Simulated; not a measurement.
# A defect in a wire: zigzag graphene nanoribbon (N = 4, H edges), Al in place of one edge or surface C

Wanted: the relaxed defect and the transmission past it, beside the channels of the perfect wire.

Main program and level: unnamed code; DFT PBE, plane waves, PAW; relaxation of a wire's period, in the first sound run; inputs show where later runs differ.

Most raw output is cut from this account.

## 1. Set-up

The cell holds 10 atoms: 2 H and 8 C. Its edges and angles: a = 16.240 Å, b = 7.000 Å, c = 2.460 Å, α = 90.0°, β = 90.0°, γ = 90.0°. Vacuum lies along a and b. The structure's axis is c.

## 2. The relaxed wire

Band widths follow the bond lengths, so the wire is relaxed first. The atoms and the third cell vector are free; the box across stays fixed as vacuum. Moments are seeded so that a magnetic state can form if it lies lower. A Fermi-Dirac smearing is set since the result may be a metal. The pressure printed is a third of the stress's trace over the whole box, vacuum included; only the stress along the axis is relaxed.

Input file input.yaml:

```yaml
crystal:
  lattice:
    - [16.24, 0.0, 0.0]
    - [0.0, 7.0, 0.0]
    - [0.0, 0.0, 2.4595121467]
  atoms:
    - { symbol: H, position: [0.215517241, 0.5, 0.0] }
    - { symbol: C, position: [0.281403941, 0.5, 0.0], spin: 0.5 }
    - { symbol: C, position: [0.456280788, 0.5, 0.0] }
    - { symbol: C, position: [0.543719212, 0.5, 0.0] }
    - { symbol: C, position: [0.718596059, 0.5, 0.0], spin: -0.5 }
    - { symbol: H, position: [0.784482759, 0.5, 0.0] }
    - { symbol: C, position: [0.325123153, 0.5, 0.5] }
    - { symbol: C, position: [0.412561576, 0.5, 0.5] }
    - { symbol: C, position: [0.587438424, 0.5, 0.5] }
    - { symbol: C, position: [0.674876847, 0.5, 0.5] }
magnetization:
  spin_polarized: true
kpoints:
  mp_grid: { grid: [1, 1, 33] }
scf:
  occupations: { method: fermi_dirac, width: 0.05 }
hamiltonian:
  xc: pbe
relax:
  cell: { fix: [a, b, alpha, beta, gamma] }
  max_steps: 60
```

Started as:

```sh
> dft run input.yaml --threads 8 --pin off --max-ram 16384MiB --backend cpu --events-out ev --progress --plain --runs-dir out
```

Wall time 19 s (8 threads of Arm Neoverse V2, shared host); peak memory 0.81 GiB.

Step by step:

```csv
step,energy less that of the first step (eV),largest force component (eV/Å),pressure (GPa),volume (Å³)
1,0.0000,1.6369,0.54,279.60
2,-0.0490,0.7862,0.17,279.98
3,-0.0621,0.0385,0.11,279.81
4,-0.0620,0.0066,0.00,280.05
5,-0.0621,0.0026,0.04,279.99
6*,-0.0624,0.0027,0.04,279.99
```

Relaxation steps marked * repeat the geometry before them on a plane-wave basis chosen anew for their cell, so energy and pressure can jump there.

The run keeps the 4 symmetry operations that it works with, so distortions that break them were not tested.

| cell as run | before | after | change |
| --- | --- | --- | --- |
| c (Å) | 2.460 | 2.463 | +0.1 % |

The atoms that moved most (Å, along periodic axes as changes of fractional coordinates times the final cell, across vacuum about the mean position):

```csv
atom,dx,dy,dz,length
C10,0.028,0.000,0.000,0.028
C7,-0.028,0.000,0.000,0.028
H6,0.021,0.000,0.000,0.021
H1,-0.021,0.000,0.000,0.021
C3,-0.008,0.000,0.000,0.008
C4,0.008,0.000,0.000,0.008
```

The relaxed structure:

```cif
data_structure
_symmetry_space_group_name_H-M 'P 1'
_symmetry_Int_Tables_number 1
_cell_length_a 16.2400
_cell_length_b 7.0000
_cell_length_c 2.4630
_cell_angle_alpha 90.000
_cell_angle_beta 90.000
_cell_angle_gamma 90.000
_cell_volume 279.99
loop_
_atom_site_label
_atom_site_type_symbol
_atom_site_fract_x
_atom_site_fract_y
_atom_site_fract_z
_atom_site_occupancy
H1 H 0.21420 0.50000 0.00000 1
C2 C 0.28145 0.50000 0.00000 1
C3 C 0.45580 0.50000 0.00000 1
C4 C 0.54420 0.50000 0.00000 1
C5 C 0.71855 0.50000 0.00000 1
H6 H 0.78580 0.50000 0.00000 1
C7 C 0.32339 0.50000 0.50000 1
C8 C 0.41236 0.50000 0.50000 1
C9 C 0.58764 0.50000 0.50000 1
C10 C 0.67661 0.50000 0.50000 1
```

This step gave:

```yaml
energy_at_zero_smearing: -2038.8737 eV
absolute_moment: 0.7516 μB
cell_length_along_the_wire: 2.463 Å
```

The cell's length comes to 2.463 Å with an absolute moment of 0.75 μB a cell.

## 3. The perfect wire

This step: DFT PBE, plane waves, PAW; channels and complex bands of a perfect wire.

At the relaxed period the Bloch states of the perfect wire are found at each energy: those that move forward count the open channels, and those that decay describe how a disturbance dies away inside the wire itself. An energy step of 0.035 eV is under the 0.039 eV that the program asks for its thermal average at 300 K.

Input file input.yaml:

```yaml
crystal:
  lattice:
    - [16.24, 0.0, 0.0]
    - [0.0, 7.0, 0.0]
    - [0.0, 0.0, 2.4629816007]
  atoms:
    - { symbol: H, position: [0.214197928, 0.5, 0.0] }
    - { symbol: C, position: [0.281445845, 0.5, 0.0], spin: 0.16 }
    - { symbol: C, position: [0.45579989, 0.5, 0.0] }
    - { symbol: C, position: [0.544200086, 0.5, 0.0] }
    - { symbol: C, position: [0.718554163, 0.5, 0.0], spin: -0.16 }
    - { symbol: H, position: [0.78580209, 0.5, 0.0] }
    - { symbol: C, position: [0.323388449, 0.5, 0.5], spin: -0.07 }
    - { symbol: C, position: [0.412357164, 0.5, 0.5], spin: 0.08 }
    - { symbol: C, position: [0.587642825, 0.5, 0.5], spin: -0.08 }
    - { symbol: C, position: [0.676611558, 0.5, 0.5], spin: 0.07 }
magnetization:
  spin_polarized: true
kpoints:
  mp_grid: { grid: [1, 1, 33] }
scf:
  occupations: { method: fermi_dirac, width: 0.05 }
hamiltonian:
  xc: pbe
output:
  transmission:
    e_range: [-1.26, 1.26]
    de: 0.035
    kmesh: [1, 1]
    reduced_basis: true
    leads: [[0, 0]]
basis:
  ecutwfc: "350 eV"
```

It took 15 min on 8 threads; peak memory 7.5 GiB; 1.9 h of CPU time.

This step gave:

```
energy at zero smearing                                         : -2038.6441 eV
absolute moment                                                 : 0.7505 μB
channels at the energy nearest the Fermi level, spin up         : 0
channels at the energy nearest the Fermi level, spin down       : 0
conductance of the lead as this run defines it                  : 1.14e-4 G₀
slowest decay in the lead at the energy nearest the Fermi level : 0.0704 Å⁻¹
```

Table of open channels of the lead by energy, zero at the Fermi level:

```
energy (eV)  spin up  spin down
      -1.26        1          1
      -1.19        1          1
      -1.08        1          1
      -1.01        1          1
      -0.91        1          1
      -0.84        1          1
      -0.73        1          1
      -0.67        1          1
      -0.56        1          1
      -0.49        1          1
      -0.39        2          2
      -0.32        2          2
      -0.21        0          0
      -0.14        0          0
      -0.04        0          0
       0.00        0          0
       0.04        0          0
       0.14        0          0
       0.21        0          0
       0.32        1          1
       0.39        1          1
       0.49        1          1
       0.56        1          1
       0.67        1          1
       0.73        1          1
       0.84        1          1
       0.91        1          1
       1.01        1          1
       1.08        1          1
       1.19        1          1
       1.26        1          1
```

Spin up; the slowest values at each energy, most degenerate partners merged, listed up to 1.5 1/Å. Im kz of the slowest decaying states against energy, zero at the Fermi level:

| energy (eV) | decay 1 (Å⁻¹) | decay 2 (Å⁻¹) | decay 3 (Å⁻¹) | decay 4 (Å⁻¹) |
| --- | --- | --- | --- | --- |
| -1.190 | 0.134 | 0.162 | 0.388 | 0.435 |
| -1.015 | 0.139 | 0.160 | 0.398 | 0.441 |
| -0.805 | 0.139 | 0.151 | 0.408 | 0.448 |
| -0.595 | 0.127 | 0.128 | 0.418 | 0.453 |
| -0.385 | 0.111 | 0.427 | 0.458 | 0.476 |
| -0.210 | 0.0424 | 0.132 | 0.434 | 0.462 |
| 0.000 | 0.0704 | 0.132 | 0.441 | 0.466 |
| 0.210 | 0.0555 | 0.103 | 0.447 | 0.469 |
| 0.385 | 0.0985 | 0.121 | 0.452 | 0.471 |
| 0.595 | 0.125 | 0.147 | 0.456 | 0.473 |
| 0.805 | 0.133 | 0.156 | 0.461 | 0.474 |
| 1.015 | 0.131 | 0.155 | 0.464 | 0.475 |
| 1.190 | 0.124 | 0.150 | 0.466 | 0.475 |

Spin down; the slowest values at each energy, most degenerate partners merged, listed up to 1.5 1/Å. Table of Im kz of the slowest decaying states by energy, zero at the Fermi level:

```
energy (eV)  decay 1 (Å⁻¹)  decay 2 (Å⁻¹)  decay 3 (Å⁻¹)  decay 4 (Å⁻¹)
     -1.190          0.134          0.162          0.388          0.435
     -1.015          0.139          0.160          0.398          0.441
     -0.805          0.139          0.151          0.408          0.448
     -0.595          0.127          0.128          0.418          0.453
     -0.385          0.111          0.427          0.458          0.476
     -0.210         0.0424          0.132          0.434          0.462
      0.000         0.0704          0.132          0.441          0.466
      0.210         0.0555          0.103          0.447          0.469
      0.385         0.0985          0.121          0.452          0.471
      0.595          0.125          0.147          0.456          0.473
      0.805          0.133          0.156          0.461          0.474
      1.015          0.131          0.155          0.464          0.475
      1.190          0.124          0.150          0.466          0.475
```

By hand: the program gives 7.7958 × 10^9 S/m² over the cell's cross-section of 113.68 Å² = 1.137 × 10^-18 m², so one cell conducts 8.862 × 10^-9 S. Divided by G0 = 2e²/h = 7.748 × 10^-5 S this is 1.1e-4 G0, a resistance of 1.1e5 kΩ.

At the computed energy nearest the Fermi level there are 0 spin-up and 0 spin-down channels, and the thermal average gives 1.1e-4 G₀.

## 4. Relaxation of the scattering region

This step: DFT PBE, plane waves, PAW; relaxation of a junction in a wire, ends held.

System of this step: zigzag graphene nanoribbon (N = 4, H edges), Al in place of one edge or surface C. The cell holds 90 atoms: 18 H, 71 C and 1 Al. Cell: a = 16.240 Å, b = 7.000 Å, c = 22.167 Å, α = 90.0°, β = 90.0°, γ = 90.0°. Regions: held atoms, 60 atoms (12 H and 48 C); free atoms, 30 atoms (6 H, 23 C and 1 Al). Vacuum lies along a and b. The structure's axis is c.

30 atoms at the defect are free to relax, while 60 stay where the perfect wire has them, so that the ends still repeat as a lead. The cutoff is set under the files' recommended one to save time.

Input file input.yaml:

```yaml
crystal:
  lattice:
    - [16.24, 0.0, 0.0]
    - [0.0, 7.0, 0.0]
    - [0.0, 0.0, 22.166834406]
  atoms:
    - { symbol: H, position: [0.214197928, 0.5, 0.0] }
    - { symbol: C, position: [0.281445845, 0.5, 0.0], spin: 0.16 }
    - { symbol: C, position: [0.45579989, 0.5, 0.0] }
    - { symbol: C, position: [0.544200086, 0.5, 0.0] }
    - { symbol: C, position: [0.718554163, 0.5, 0.0], spin: -0.16 }
    - { symbol: H, position: [0.78580209, 0.5, 0.0] }
    - { symbol: C, position: [0.323388449, 0.5, 0.055555556], spin: -0.07 }
    - { symbol: C, position: [0.412357164, 0.5, 0.055555556], spin: 0.08 }
[... 78 atom lines left out ...]
    - { symbol: C, position: [0.323388449, 0.5, 0.944444444], spin: -0.07 }
    - { symbol: C, position: [0.412357164, 0.5, 0.944444444], spin: 0.08 }
    - { symbol: C, position: [0.587642825, 0.5, 0.944444444], spin: -0.08 }
    - { symbol: C, position: [0.676611558, 0.5, 0.944444444], spin: 0.07 }
magnetization:
  spin_polarized: true
kpoints:
  mp_grid: { grid: [1, 1, 2] }
scf:
  occupations: { method: fermi_dirac, width: 0.1 }
hamiltonian:
  xc: pbe
relax:
  constraints:
    - { sites: [0, 1, 2, 3, 4, 5, 6, 7, 8, 9, 10, 11, 12, 13, 14, 15, 16, 17, 18, 19, 20, 21, 22, 23, 24, 25, 26, 27, 28, 29, 60, 61, 62, 63, 64, 65, 66, 67, 68, 69, 70, 71, 72, 73, 74, 75, 76, 77, 78, 79, 80, 81, 82, 83, 84, 85, 86, 87, 88, 89] }
  f_tol: 0.06
  max_steps: 35
basis:
  ecutwfc: "350 eV"
```

Wall time 6.9 min (8 threads); peak memory 7.5 GiB; 54 min of CPU time.

The steps of the relaxation:

| step | energy less that of the first step (eV) | largest force component (eV/Å) |
| --- | --- | --- |
| 1 | 0.0000 | 16.7113 |
| 2 | -4.8189 | 7.0621 |
| 3 | -6.8309 | 3.3575 |
| 4 | -7.6578 | 1.9172 |
| 5 | -8.1624 | 1.0512 |
| 6 | -8.5004 | 0.4433 |
| 7 | -8.6502 | 0.2249 |
| 8 | -8.6887 | 0.1152 |
| 9 | -8.7204 | 0.0972 |
| 10 | -8.7541 | 0.1540 |
| 11 | -8.8001 | 0.1043 |
| 12 | -8.8410 | 0.1184 |
| 13 | -8.8684 | 0.2007 |
| 14 | -8.8831 | 0.0528 |
| 15 | -8.8832 | 0.0524 |
| 16 | -8.8840 | 0.0992 |
| 17 | -8.8861 | 0.0283 |
| 18 | -8.8861 | 0.0282 |

The atoms that moved most (Å):

```csv
atom,dx,dy,dz,length
H41,-0.881,1.669,-0.058,1.888
H51,0.083,0.993,0.247,1.027
C47,0.048,0.967,0.213,0.991
Al42,-0.455,0.697,0.005,0.832
C52,0.051,0.725,0.147,0.741
C48,-0.017,0.560,0.053,0.563
C37,-0.049,0.420,-0.099,0.434
C43,-0.054,0.406,0.011,0.409
```

This step gave:

| Item | Value |
| --- | --- |
| energy at zero smearing | -18632.0369 eV |
| total moment | -0.9860 μB |
| absolute moment | 4.257 μB |

The largest force component on a free atom ends at 0.028 eV/Å, under the limit of 0.06. Al ends nearest to H at 1.59 Å, C at 1.88 Å and C at 1.89 Å. 3 atoms of the wire itself, hydrogen apart, moved by over 0.45 Å, up to 0.99 Å.

[end of part 1 of 2]

[Logs are printed without paths, hosts, clocks, repeated set-up lines and the standing remarks that a program may print on its own settings, such as how far it seeks lower states.]

[Hosts, paths, dates, database ids (printed as entryN), source tags and the programs' standing remarks are cut or masked in the printed files.]
